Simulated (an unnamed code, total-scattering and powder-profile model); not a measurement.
## Cell from a noisy scan: SrTiP2

Simulated profile: kinematic lines, pseudo-Voigt shape with a Gaussian part from the instrument and a Lorentzian part 0.9λ/(D cos θ) + 4ε tan θ from the sample; no absorption or asymmetry.

Set-up: Co Kα1+Kα2 X-rays, λ = 1.789 Å (Kα1); 5° to 45° in steps of 0.02°; instrument width H² = U tan²θ + V tan θ + W with U = 0.00969, V = -0.00549, W = 0.00896 deg²; strongest peak 3000 counts, Poisson noise, background 5 % of it at low angle. The phase is pure SrTiP2. The structure is made up (other elements in a known structure type) and was relaxed with DFT (r2SCAN) in that symmetry; it need not be stable. Peaks picked from the smoothed scan:

```tsv
2θ (°)	height	FWHM (°)
19.151	3.0	0.119
29.736	23.6	0.140
32.394	100.0	0.156
35.612	17.2	0.161
40.081	4.7	0.174
42.550	28.1	0.181
```

Picked widths are read at half the prominence, so those of peaks with close neighbours or at the end of the range are artefacts. Each line has a Kα2 partner, which isn't picked apart here.

**Task.** Index the well-separated peaks and refine the cell.

On tetragonal axes (1/d² = (h² + k²)/a² + l²/c²) the peaks free of neighbours at other d are 19.151° = 101, 29.736° = 200, 32.394° = 112, 35.612° = 211, 40.081° = 103, 42.550° = 220. Least squares on the picked positions gives a = 6.9725 Å, c = 8.4446 Å, r.m.s. 0.0019° in 2θ. Where Kα1 and Kα2 aren't resolved the maximum lies above the Kα1 position, which biases the cell low.

The simulation used a = 6.9744 Å, c = 8.4478 Å in I-42d, with crystallites of 200 nm; 7 lines above 0.2 % of the strongest lie in the range and 6 maxima were picked. The fitted edges miss the true ones by up to 0.0031 Å.

All indices obey h+k+l=2n, so the lattice is body-centred (I). Further conditions: hhl: 2h+l=4n (conditions on zones mark glide planes, those on rows screw axes). Absences alone leave I4_1md and I-42d; intensities must choose among them. The listed lines don't settle it: they also obey conditions that the true group lacks (for one, hk0: k=2n), since the lines that break them are weak, overlapped or out of range. Groups such as I4_1/amd and I4_1/a, each with conditions of its own, can't be excluded from this list.

The run (unnamed code, cell relaxation, r2SCAN, SrTiP2, 8 atoms, k-mesh 6×6×6, cutoff 500 eV) took 3 min on 4 threads of Arm Neoverse V1, shared host.

[Logs are printed without paths, hosts, clocks, repeated set-up lines and the standing remarks that a program may print on its own settings, such as how far it seeks lower states.]

[A formula made up here can match a known compound.]
